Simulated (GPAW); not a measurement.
# Si/Cu(110): dipole along the normal against field, fitted and tested on a withheld row

System: Si/Cu(110), 5 Cu and 1 Si in the cell. Cell as run: a = 3.610, b = 2.553, c = 25.657 Å, angles 90.0, 90.0, 90.0°, 6 atoms. From the study “Screening of a field by Si/Cu(110)”.

Method: GPAW, PAW setups; slab in vacuum, relaxation; induced dipole against applied field (GPAW 26.7.0). Settings shared by all rows: cutoff 400 eV. The in-plane lattice was kept as typed, which isn't the functional's own and leaves some strain; spin-orbit coupling and temperature are left out.

Results; the value marked ? is withheld:

```
field (V/Å)  dipole along the normal (e·Å)
       -0.2                        -0.1220
       -0.1                        -0.0695
      -0.05                              ?
          0                        -0.0168
       0.05                         0.0095
        0.1                         0.0360
        0.2                         0.0888
        0.3                         0.1416
```

Q: Fit the rows given and predict the dipole along the normal at field = -0.05 V/Å.

**Law.** In a weak field the induced dipole is proportional to the field, so the points should lie on a straight line whose intercept is the permanent dipole. In symbols, p = c0 + c1 F, with dipole along the normal in e·Å.

**Fit.** Least squares on 7 rows: the means are 0.05 for F and 0.00965714 for the value; the sums about the means are Sxx = 0.175 and Sxy = 0.092285. So c1 = Sxy/Sxx = 0.527343 and c0 = 0.00965714 − c1 × 0.05 = -0.01671.

```
field (V/Å)  computed       fit  computed − fit
       -0.2   -0.1220  -0.12218         0.00018
       -0.1   -0.0695  -0.06944        -0.00006
          0   -0.0168  -0.01671        -0.00009
       0.05    0.0095   0.00966        -0.00016
        0.1    0.0360   0.03602        -0.00002
        0.2    0.0888   0.08876         0.00004
        0.3    0.1416   0.14149         0.00011
```

The slope, 0.527 e Å²/V, is the response of the cell; times 14.40 eV Å it is a polarisability volume α of 7.59 Å³. Over the cell's area of 9.215 Å², 4πα/A = 10.4 Å, which in a slab model is d (1 − 1/ε).

**Prediction.** At field = -0.05 V/Å the law predicts -0.04308 e·Å. The computed value is -0.0431 e·Å, within one unit of its last digit of the prediction. The row lies between fitted rows, so this is an interpolation. The miss is of the size of the rounding of the printed values.

Wall times in the study that this comes from, which may hold more runs than are used here (GPAW, whole script, PBE, Cu5Si, 6 atoms, k-mesh 9×12, cutoff 400 eV): 8 runs, 6.3 to 13 min each, on 1 thread of Arm Neoverse V1, shared host.

[Logs are printed without paths, hosts, clocks, repeated set-up lines and the standing remarks that a program may print on its own settings, such as how far it seeks lower states.]

[Hosts, paths, dates, database ids (printed as entryN), source tags and the programs' standing remarks are cut or masked in the printed files.]
